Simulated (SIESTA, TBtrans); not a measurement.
# Green-function transport: 1 layer of Cu in W(100), on the host's in-plane sites (relaxed at zero bias, lead layers held), first of a series, part 2 of 3

How does the conductance change along a series of junctions, the first being 1 layer of Cu in W(100), on the host's in-plane sites (relaxed at zero bias, lead layers held)? The current runs along the third cell vector; the first and last atoms are layers of the leads.

SIESTA 5.4.2 and TBtrans 5.4.2; PBE, numerical atomic orbitals (DZP), PseudoDojo norm-conserving files converted to PSML; Green functions with half-infinite leads (the session's first sound run).

So far. Step 2 (Relaxation with the leads held): The path lists 2 of the run's 3 geometries; the energy of the last one is missing from the table. From the first geometry to the last the energy changes by -0.0412 eV. Step 3 (One principal layer of the lead): SIESTA lists orbital radii in bohr. The longest on the lead's atoms, 6.68 bohr, is 3.54 Å, so two such orbitals overlap up to 7.07 Å; the nearest atoms of layers two apart are 8.26 Å apart.

In doubt: a PseudoDojo file used here is known to give poor structures and forces, which bears on pressures, cells, forces and phonons.

### Step 4. Self-consistent junction, 0 V, case layers 1

This step: PBE, numerical atomic orbitals (DZP), PseudoDojo norm-conserving files converted to PSML; periodic run of the junction (SIESTA 5.4.2).

System of this step: 1 layer of Cu in W(100), on the host's in-plane sites as built, then relaxed. The cell holds 14 atoms: 13 W and 1 Cu. Its edges and angles: a = 3.180 Å, b = 3.180 Å, c = 21.862 Å, α = 90.0°, β = 90.0°, γ = 90.0°. Regions: left electrode layer, 4 atoms (4 W); scattering region, 6 atoms (5 W and 1 Cu); right electrode layer, 4 atoms (4 W). The structure's axis is c.

The junction runs as a periodic cell, and its Hamiltonian is saved for the transmission.

Input file DEV.fdf:

```
SystemLabel DEV
NumberOfAtoms 14
NumberOfSpecies 2
%block ChemicalSpeciesLabel
  1 74 W
  2 29 Cu
%endblock ChemicalSpeciesLabel
LatticeConstant 1.0 Ang
%block LatticeVectors
  3.180000 0.000000 0.000000
  0.000000 3.180000 0.000000
  0.000000 0.000000 21.862312
%endblock LatticeVectors
AtomicCoordinatesFormat Ang
%block AtomicCoordinatesAndAtomicSpecies
  0.000000 0.000000 0.795000 1
  1.590000 1.590000 2.385000 1
  0.000000 0.000000 3.975000 1
  1.590000 1.590000 5.565000 1
  0.000000 0.000000 7.185947 1
  1.590000 1.590000 8.718199 1
  0.000000 0.000000 10.134461 2
  1.590000 1.590000 11.553923 1
  0.000000 0.000000 13.085665 1
  1.590000 1.590000 14.700623 1
  0.000000 0.000000 16.297312 1
  1.590000 1.590000 17.887312 1
  0.000000 0.000000 19.477312 1
  1.590000 1.590000 21.067312 1
%endblock AtomicCoordinatesAndAtomicSpecies
XC.Functional GGA
XC.Authors PBE
PAO.BasisSize DZP
PAO.EnergyShift 0.01 Ry
PAO.SplitNorm 0.15
Mesh.Cutoff 300 Ry
ElectronicTemperature 300 K
Spin non-polarized
MaxSCFIterations 200
SCF.MustConverge true
SCF.DM.Tolerance 0.0001
SCF.H.Tolerance 0.001 eV
SCF.Mixer.Method Pulay
SCF.Mixer.Weight 0.05
SCF.Mixer.History 10
WriteMullikenPop 1
%block kgrid.MonkhorstPack
  8 0 0 0.0
  0 8 0 0.0
  0 0 3 0.0
%endblock kgrid.MonkhorstPack
%block TS.Elecs
  Left
  Right
%endblock TS.Elecs
%block TS.Elec.Left
  HS ELEC.TSHS
  DM-init bulk
  chemical-potential Left
  semi-inf-direction -A3
  electrode-position 1
  bulk true
  Eta 0.0001 eV
  Out-of-core true
  tbt.Out-of-core false
%endblock TS.Elec.Left
%block TS.Elec.Right
  HS ELEC.TSHS
  DM-init bulk
  chemical-potential Right
  semi-inf-direction +A3
  electrode-position end -1
  bulk true
  Eta 0.0001 eV
  Out-of-core true
  tbt.Out-of-core false
%endblock TS.Elec.Right
%block TS.ChemPots
  Left
  Right
%endblock TS.ChemPots
%block TS.ChemPot.Left
  mu V/2
  contour.eq
    begin
      C-Left
      T-Left
    end
%endblock TS.ChemPot.Left
%block TS.Contour.C-Left
  part circle
  from -130.0 eV + V/2 to -10 kT + V/2
  points 40
  method g-legendre
%endblock TS.Contour.C-Left
%block TS.Contour.T-Left
  part tail
  from prev to inf
  points 10
  method g-fermi
%endblock TS.Contour.T-Left
%block TS.ChemPot.Right
  mu -V/2
  contour.eq
    begin
      C-Right
      T-Right
    end
%endblock TS.ChemPot.Right
%block TS.Contour.C-Right
  part circle
  from -130.0 eV - V/2 to -10 kT - V/2
  points 40
  method g-legendre
%endblock TS.Contour.C-Right
%block TS.Contour.T-Right
  part tail
  from prev to inf
  points 10
  method g-fermi
%endblock TS.Contour.T-Right
TS.Elecs.Neglect.Principal true
TS.Contours.Eq.Pole 2.5 eV
%block TS.Contours.nEq
  neq
%endblock TS.Contours.nEq
%block TS.Contour.nEq.neq
  part line
  from -|V|/2 - 5 kT to |V|/2 + 5 kT
  delta 0.02 eV
  method mid-rule
%endblock TS.Contour.nEq.neq
Diag.ParallelOverK true
SaveElectrostaticPotential true
DM.UseSaveDM true
SolutionMethod diagon
TS.HS.Save true
```

Started as:

```console
OMP_NUM_THREADS=1 mpirun -n 4 siesta DEV.fdf > s0.scf0.out
```

Log:

```text
[set-up: chosen lines alone; mixer, timer, moment and ruler lines and repeats of a warning are left out throughout]
                           *  WELCOME TO SIESTA  *
reinit: Reading from file DEV.fdf
reinit: System Label: DEV
Semicore shell(s) with  8 electrons included in the valence for W
Semicore shell(s) with  8 electrons included in the valence for Cu
# WARNING: This information might be incomplete!
siesta: System type = bulk
initatomlists: Number of atoms, orbitals, and projectors:     14   266   434
redata: Spin configuration                          = none
redata: Mesh Cutoff                                 =   300.0000 Ry
redata: Max. number of SCF Iter                     =      200
Total number of electrons:   201.000000
siesta: k-grid: Number of k-points = 110
Attempting to read DM from file... Failed...
InitMesh: MESH = 36 x 36 x 240 = 311040
InitMesh: Mesh cutoff (required, used) =   300.000   333.068 Ry
[...]
iscf     Eharris(eV)        E_KS(eV)     FreeEng(eV)     dDmax    Ef(eV) dHmax(eV)
   scf:    1   -28407.471294   -30804.373220   -30804.385912  1.873067 -1.020422339.074008
   scf:    2     8158.319743   -20171.928496   -20171.953075  3.085723 -1.445387683.992248
   scf:    3   -33370.606454   -31820.068906   -31820.088262  3.456261 -2.218811 80.424539
   scf:    4   -32016.154788   -31945.761693   -31945.773647  0.425792 -2.132537 35.634570
   scf:    5   -31978.826817   -31971.299814   -31971.316863  0.280893 -2.089610  9.534469
   scf:    6   -31973.530981   -31972.670947   -31972.689000  0.057026 -2.121573  6.655699
   scf:    7   -31972.936659   -31974.196648   -31974.217123  0.181904 -2.263069 11.601020
   scf:    8   -31898.253357   -31954.907034   -31954.925681  0.259976 -2.941124 37.712955
   scf:    9   -31982.638278   -31978.135378   -31978.154563  0.189153 -2.854854  5.685029
   scf:   10   -31977.030745   -31977.904405   -31977.922790  0.050209 -2.901886  5.841935
   scf:   11   -31977.527021   -31978.454872   -31978.475699  0.067422 -2.875635  3.217423
   scf:   12   -31971.411726   -31976.648925   -31976.664184  0.088916 -2.951713  9.925433
   scf:   13   -31978.729028   -31978.667110   -31978.687357  0.053599 -2.905564  0.338969
   scf:   14   -31978.471870   -31978.601730   -31978.621247  0.011639 -2.916951  1.818946
   scf:   15   -31978.678922   -31978.675208   -31978.695441  0.014450 -2.907726  0.049901
   scf:   16   -31978.649489   -31978.666499   -31978.686542  0.002782 -2.910868  0.746222
   scf:   17   -31978.678371   -31978.674026   -31978.694220  0.003174 -2.909603  0.337052
   scf:   18   -31978.662843   -31978.669280   -31978.689385  0.001524 -2.910304  0.637839
   scf:   19   -31978.676334   -31978.675567   -31978.695857  0.004481 -2.909388  0.039004
   scf:   20   -31978.675564   -31978.675586   -31978.695895  0.000467 -2.909587  0.007021
   scf:   21   -31978.675597   -31978.675592   -31978.695900  0.000157 -2.909843  0.004884
   scf:   22   -31978.675607   -31978.675603   -31978.695910  0.000448 -2.910029  0.012928
   scf:   23   -31978.675620   -31978.675613   -31978.695914  0.000180 -2.910169  0.001993
   scf:   24   -31978.675622   -31978.675618   -31978.695916  0.000214 -2.910515  0.000715
   scf:   25   -31978.675620   -31978.675619   -31978.695916  0.000025 -2.910542  0.000853
SCF Convergence by DM+H criterion
max |DM_out - DM_in|         :     0.0000246073
max |H_out - H_in|      (eV) :     0.0008527959
SCF cycle converged after 25 iterations
[...]
siesta: E_KS(eV) =           -31978.6756
[...]
Max    0.342483    constrained
[...]
siesta: Final energy (eV):
siesta:  Band Struct. =   -6455.514814
siesta:       Kinetic =    9519.761882
siesta:       Hartree =    5592.035870
siesta:         Edftu =       0.000000
siesta:       Eso     =       0.000000
siesta:    Ext. field =       0.000000
siesta:         Exch. =   -6060.750112
siesta:         Corr. =    -428.553785
siesta:     Bulk bias =       0.000000
siesta:   Exch.-corr. =   -6489.303896
siesta:  Ion-electron =  -22476.116430
siesta:       Ion-ion =  -18125.053045
siesta:       Ekinion =       0.000000
siesta: D3 dispersion =       0.000000
siesta:         Total =  -31978.675619
siesta:         Fermi =      -2.910542
siesta: Atomic forces (eV/Ang):
siesta:      1    0.000000   -0.000000    0.031806
siesta:      2    0.000000    0.000000   -0.012731
siesta:      3    0.000000    0.000000    0.298253
siesta:      4    0.000000   -0.000000   -0.082790
siesta:      5    0.000000   -0.000000   -0.025525
siesta:      6    0.000000   -0.000000    0.019820
siesta:      7   -0.000000   -0.000000   -0.003535
siesta:      8    0.000000    0.000000   -0.065586
siesta:      9    0.000000    0.000000   -0.018248
siesta:     10    0.000000   -0.000000    0.208087
siesta:     11    0.000000   -0.000000   -0.342483
siesta:     12   -0.000000   -0.000000   -0.012357
siesta:     13    0.000000   -0.000000   -0.028056
siesta:     14    0.000000    0.000000   -0.000889
siesta: ----------------------------------------
siesta:    Tot    0.000000   -0.000000   -0.034234
[...]
WARNING: BASIS_ENTHALPY and BASIS_HARRIS_ENTHALPY files are deprecated. They will be removed in future releases.
[...]
Mulliken Atomic Populations:
Atom #   charge [q] valence [e]  Species
     1    -0.005298   14.005298  W
     2     0.003805   13.996195  W
     3    -0.012698   14.012698  W
     4     0.020957   13.979043  W
     5    -0.000589   14.000589  W
     6     0.113131   13.886869  W
     7    -0.244737   19.244737  Cu
     8     0.116935   13.883065  W
     9    -0.002838   14.002838  W
    10     0.021480   13.978520  W
    11    -0.011327   14.011327  W
    12     0.003272   13.996728  W
    13    -0.005453   14.005453  W
    14     0.003360   13.996640  W
--------------------
 Total     0.000000
[...]
Job completed
Job completed
```

It took 76 s on 4 MPI ranks of Arm Neoverse V2, shared host; peak memory 1 GiB.

This step gave:

| Quantity | Value |
| --- | --- |
| free energy | -31978.6959 eV |
| Fermi energy | -2.911 eV |
| orbitals | 266 |
| lead step | 0.08357 eV |

This run is periodic; the leads' self-energies come in only at the next step. Counted from each run's Fermi level, the end layer's on-site energies lie 0.084 eV from those of the bulk electrode, a step that scatters a little.

### Step 5. Transmission at zero bias, 14 atoms, case layers 1

This step: PBE, numerical atomic orbitals (DZP), PseudoDojo norm-conserving files converted to PSML; Hamiltonian of the periodic cell between leads' self-energies (TBtrans 5.4.2).

T(E) comes from the Green function of the saved Hamiltonian with both leads attached, energy by energy.

Input file TBT.fdf:

```
TS.Voltage 0 eV
TBT.HS DEV.TSHS
%block TBT.k
  16 0 0 0.0
  0 16 0 0.0
  0 0 1 0.0
%endblock TBT.k
%block TBT.Contour.line
  from -1.02 eV to 1.02 eV
  delta 0.04 eV
  method mid-rule
%endblock TBT.Contour.line
TBT.T.Bulk true
TBT.DOS.Gf true
TBT.T.Eig 0
TBT.Elecs.Eta 0.0001 eV
%include DEV.fdf
```

Started as:

```console
OMP_NUM_THREADS=1 mpirun -n 4 tbtrans TBT.fdf > s0.tbt0.out
```

Log:

```text
[set-up: chosen lines alone; mixer, timer, moment and ruler lines and repeats of a warning are left out throughout]
                           *  WELCOME TO TBtrans  *
reinit: Reading from file TBT.fdf
reinit: System Label: DEV
tbt: Number of transport k-points = 130
tbt: Electronic temperature (reference)             =  300.0000 K
tbt: No applied bias
tbt:           >> Electrodes <<
tbt: >> Left
tbt:   Chemical shift                               =    0.000000 eV
tbt:   Electronic temperature                       =  300.000000 K
tbt:   Electrode self-energy imaginary Eta          =  0.1000E-03 eV
tbt: >> Right
tbt:   Chemical shift                               =    0.000000 eV
tbt:   Electronic temperature                       =  300.000000 K
tbt:   Electrode self-energy imaginary Eta          =  0.1000E-03 eV
ts:              >> TBtrans contour <<
 Left principal cell is perfect!
 Right principal cell is perfect!
Region (6): [A]-device
  [ 5 -- 10 ]
  [ 1 -- 4 ]
  [ 5 -- 8 ]
  [ 11 -- 14 ]
  [ 7 -- 10 ]
Region (3): [TRI] device region
tbt: [memory] sum of electrode and sparse: 9.027 MB
tbt: Estimated file size of DEV.TBT.nc: 6.812 MB
[...]
Currents (ensure entire Fermi function window):
Left -> Right, V [V] / I [A]:  0.00000     V /  0.00000     A
Left -> Right, V [V] / P [W]:  0.00000     V /  0.00000     W
```

Run time: 72 s. Hardware: 4 MPI ranks; peak memory 0.2 GiB.

Numbers from this step:

- transmission at the Fermi level: 0.4587
- open channels of the lead: 1.351
- conductance: 0.4553 G₀
- conductance per area: 3.49e14 S/m²

One spin. The transmission by energy, zero at the Fermi level:

| energy (eV) | transmission |
| --- | --- |
| -1.000 | 0.822 |
| -0.960 | 0.766 |
| -0.880 | 0.733 |
| -0.840 | 0.727 |
| -0.800 | 0.708 |
| -0.720 | 0.611 |
| -0.680 | 0.588 |
| -0.640 | 0.590 |
| -0.560 | 0.523 |
| -0.520 | 0.505 |
| -0.440 | 0.457 |
| -0.400 | 0.456 |
| -0.360 | 0.449 |
| -0.280 | 0.446 |
| -0.240 | 0.416 |
| -0.200 | 0.437 |
| -0.120 | 0.439 |
| -0.080 | 0.448 |
| -0.040 | 0.460 |
| 0.000 | 0.459 |
| 0.040 | 0.450 |
| 0.080 | 0.459 |
| 0.120 | 0.427 |
| 0.200 | 0.465 |
| 0.240 | 0.465 |
| 0.280 | 0.461 |
| 0.360 | 0.501 |
| 0.400 | 0.500 |
| 0.440 | 0.496 |
| 0.520 | 0.535 |
| 0.560 | 0.548 |
| 0.640 | 0.567 |
| 0.680 | 0.600 |
| 0.720 | 0.616 |
| 0.800 | 0.697 |
| 0.840 | 0.705 |
| 0.880 | 0.710 |
| 0.960 | 0.744 |
| 1.000 | 0.771 |

At the mean Fermi level; k in fractions of b1, b2. Transmission by k, the first 40 of 130 rows:

| k1 | k2 | weight | t |
| --- | --- | --- | --- |
| -0.4375 | 0 | 0.007812 | 1.832 |
| -0.375 | 0 | 0.007812 | 0.5683 |
| -0.3125 | 0 | 0.007812 | 0.8414 |
| -0.25 | 0 | 0.007812 | 0.4145 |
| -0.1875 | 0 | 0.007812 | 0.5947 |
| -0.125 | 0 | 0.007812 | 0.9092 |
| -0.0625 | 0 | 0.007812 | 1.813 |
| 0 | 0 | 0.003906 | 2.015 |
| 0.5 | 0 | 0.003906 | 2.05 |
| -0.4375 | 0.0625 | 0.007812 | 1.85 |
| -0.375 | 0.0625 | 0.007812 | 1.069 |
| -0.3125 | 0.0625 | 0.007812 | 1.119 |
| -0.25 | 0.0625 | 0.007812 | 0.4008 |
| -0.1875 | 0.0625 | 0.007812 | 0.6588 |
| -0.125 | 0.0625 | 0.007812 | 0.9527 |
| -0.0625 | 0.0625 | 0.007812 | 1.696 |
| 0 | 0.0625 | 0.007812 | 1.813 |
| 0.0625 | 0.0625 | 0.007812 | 1.696 |
| 0.125 | 0.0625 | 0.007812 | 0.9527 |
| 0.1875 | 0.0625 | 0.007812 | 0.6588 |
| 0.25 | 0.0625 | 0.007812 | 0.4008 |
| 0.3125 | 0.0625 | 0.007812 | 1.119 |
| 0.375 | 0.0625 | 0.007812 | 1.069 |
| 0.4375 | 0.0625 | 0.007812 | 1.85 |
| 0.5 | 0.0625 | 0.007812 | 2.151 |
| -0.4375 | 0.125 | 0.007812 | 0.0949 |
| -0.375 | 0.125 | 0.007812 | 0.08676 |
| -0.3125 | 0.125 | 0.007812 | 0.01814 |
| -0.25 | 0.125 | 0.007812 | 0.004744 |
| -0.1875 | 0.125 | 0.007812 | 0.4037 |
| -0.125 | 0.125 | 0.007812 | 0.7058 |
| -0.0625 | 0.125 | 0.007812 | 0.9527 |
| 0 | 0.125 | 0.007812 | 0.9092 |
| 0.0625 | 0.125 | 0.007812 | 0.9527 |
| 0.125 | 0.125 | 0.007812 | 0.7058 |
| 0.1875 | 0.125 | 0.007812 | 0.4037 |
| 0.25 | 0.125 | 0.007812 | 0.004744 |
| 0.3125 | 0.125 | 0.007812 | 0.01814 |
| 0.375 | 0.125 | 0.007812 | 0.08676 |
| 0.4375 | 0.125 | 0.007812 | 0.0949 |

Mulliken DOS an atom, one spin over height of the atomic layer and energy from the Fermi level.

Ten even steps from '_' (0.1 states/eV) to '@' (28.7 states/eV), each cell a mean:
```
__________..
__________..
__________..
__________::
__________::
____________
____________
__________..
____________
____________
____________
__________==
____________
____________
____________
____________
____________
____________
__________..
__________@@
__________..
____________
```
Columns: height of the atomic layer (Å) from 7.19 to 14.7 (not evenly spaced); rows upwards: energy from the Fermi level (eV) from -1 to 1.

One spin. Open channels of the lead against energy, zero at the Fermi level:

energy (eV), open channels of the lead and a bar from the least value:
```
   -1.000       1.35 #####
   -0.960       1.34 #####
   -0.880       1.29 ####
   -0.840       1.29 ####
   -0.800       1.26 ###
   -0.720       1.18 ##
   -0.680       1.18 ##
   -0.640       1.27 ####
   -0.560       1.15 #
   -0.520       1.15 #
   -0.440       1.10 
   -0.400       1.13 #
   -0.360       1.13 #
   -0.280       1.16 #
   -0.240       1.12 
   -0.200       1.18 ##
   -0.120       1.16 #
   -0.080       1.26 ###
   -0.040       1.32 #####
    0.000       1.35 #####
    0.040       1.36 ######
    0.080       1.40 ######
    0.120       1.34 #####
    0.200       1.52 #########
    0.240       1.60 ###########
    0.280       1.59 ###########
    0.360       1.69 #############
    0.400       1.76 ##############
    0.440       1.88 #################
    0.520       2.01 ####################
    0.560       2.04 ####################
    0.640       1.98 ###################
    0.680       2.08 #####################
    0.720       2.19 ########################
    0.800       2.11 ######################
    0.840       2.19 ########################
    0.880       2.19 ########################
    0.960       2.37 ############################
    1.000       2.48 ##############################
```

One spin; device region. Density of states, device against energy, zero at the Fermi level; read off at these points:

| energy (eV) | density of states, device (states/eV) |
| --- | --- |
| -1.000 | 3.23 |
| -0.920 | 3.68 |
| -0.880 | 4.65 |
| -0.800 | 49.5 |
| -0.720 | 6.44 |
| -0.640 | 3.07 |
| -0.600 | 2.89 |
| -0.520 | 2.11 |
| -0.440 | 1.95 |
| -0.360 | 1.80 |
| -0.320 | 2.00 |
| -0.240 | 1.79 |
| -0.160 | 2.29 |
| -0.120 | 19.3 |
| -0.040 | 35.2 |
| 0.000 | 1.53 |
| 0.040 | 1.70 |
| 0.120 | 1.66 |
| 0.160 | 2.97 |
| 0.240 | 1.82 |
| 0.320 | 4.11 |
| 0.360 | 10.1 |
| 0.440 | 2.08 |
| 0.520 | 7.81 |
| 0.600 | 7.85 |
| 0.640 | 16.1 |
| 0.720 | 7.62 |
| 0.800 | 5.99 |
| 0.880 | 5.31 |
| 0.920 | 5.16 |
| 1.000 | 5.66 |

The conductance is 0.455 G0. The layers next to the electrodes carry up to 9.7 times the density of states of their neighbours, as a mean over the energy window, which a clean join to the bulk electrodes would not give, so these densities of states aren't the junction's own. In two junctions of this kind that were run again with their own Hamiltonian in the electrode layers, the excess vanished and the conductance moved by 4 and 5 % (one of them with a smaller broadening too); single k-points can move more. By hand: With G0 = 2e²/h = 77.48 µS, G = 0.455 × 77.48 µS = 35.3 µS, a resistance of 28.3 kΩ a cell. Per area that is a resistance of 0.00287 Ω µm², or 1.89 fΩ m² once the contact resistance of the lead's 1.338 channels (thermal mean) is taken off.

### Step 6. The junction at zero bias, case layers 2

This step: PBE, numerical atomic orbitals (DZP), PseudoDojo norm-conserving files converted to PSML; periodic run of the junction (SIESTA 5.4.2).

System of this step: 2 layers of Cu in W(100), on the host's in-plane sites as built, then relaxed. The cell holds 14 atoms: 12 W and 2 Cu. Cell: a = 3.180 Å, b = 3.180 Å, c = 21.465 Å, α = 90.0°, β = 90.0°, γ = 90.0°. Regions: left electrode layer, 4 atoms (4 W); scattering region, 6 atoms (4 W and 2 Cu); right electrode layer, 4 atoms (4 W). The structure's axis is c.

Changed here: layers 2.

Changes to DEV.fdf since step 4:

```diff
@@ -11,3 +11,3 @@
   0.000000 3.180000 0.000000
-  0.000000 0.000000 21.862312
+  0.000000 0.000000 21.464624
 %endblock LatticeVectors
@@ -19,12 +19,12 @@
   1.590000 1.590000 5.565000 1
-  0.000000 0.000000 7.185947 1
-  1.590000 1.590000 8.718199 1
-  0.000000 0.000000 10.134461 2
-  1.590000 1.590000 11.553923 1
-  0.000000 0.000000 13.085665 1
-  1.590000 1.590000 14.700623 1
-  0.000000 0.000000 16.297312 1
-  1.590000 1.590000 17.887312 1
-  0.000000 0.000000 19.477312 1
-  1.590000 1.590000 21.067312 1
+  0.000000 -0.000000 7.164939 1
+  1.590000 1.590000 8.644082 1
+  0.000000 0.000000 10.126815 2
+  1.590000 1.590000 11.337806 2
+  0.000000 0.000000 12.820540 1
+  1.590000 1.590000 14.299683 1
+  0.000000 0.000000 15.899624 1
+  1.590000 1.590000 17.489624 1
+  0.000000 0.000000 19.079624 1
+  1.590000 1.590000 20.669624 1
 %endblock AtomicCoordinatesAndAtomicSpecies
```

Started as:

```console
OMP_NUM_THREADS=1 mpirun -n 4 siesta DEV.fdf > s1.scf0.out
```

Log:

```text
[...]
initatomlists: Number of atoms, orbitals, and projectors:     14   266   420
siesta: k-grid: Number of k-points = 110
Attempting to read DM from file... Failed...
InitMesh: MESH = 36 x 36 x 240 = 311040
[...]
iscf     Eharris(eV)        E_KS(eV)     FreeEng(eV)     dDmax    Ef(eV) dHmax(eV)
[...]
scf:   23   -35073.438749   -35073.438744   -35073.462152  0.000082 -2.714054  0.002845
   scf:   24   -35073.438753   -35073.438749   -35073.462154  0.000085 -2.714106  0.001716
   scf:   25   -35073.438756   -35073.438753   -35073.462154  0.000115 -2.714328  0.000989
   scf:   26   -35073.438754   -35073.438753   -35073.462154  0.000031 -2.714409  0.000650
[...]
SCF Convergence by DM+H criterion
max |DM_out - DM_in|         :     0.0000307341
max |H_out - H_in|      (eV) :     0.0006498438
SCF cycle converged after 26 iterations
siesta:         Total =  -35073.438753
siesta:         Fermi =      -2.714409
Job completed
```

It took 78 s on 4 MPI ranks; peak memory 1 GiB.

Numbers from this step:

| Item | Value |
| --- | --- |
| free energy | -35073.4622 eV |
| Fermi energy | -2.714 eV |
| lead step | 0.03947 eV |

Counted from each run's Fermi level, the end layer's on-site energies lie 0.039 eV from those of the bulk electrode, a small step on average. The largest force on an atom between the electrode layers is 0.40 eV/Å.

(Part 2 of 3 ends here.)

[Logs are printed without paths, hosts, clocks, repeated set-up lines and the standing remarks that a program may print on its own settings, such as how far it seeks lower states.]

[Hosts, paths, dates, database ids (printed as entryN), source tags and the programs' standing remarks are cut or masked in the printed files.]

[The hand estimate by Mott's formula is printed only where it lies within 25 % of the full integral.]
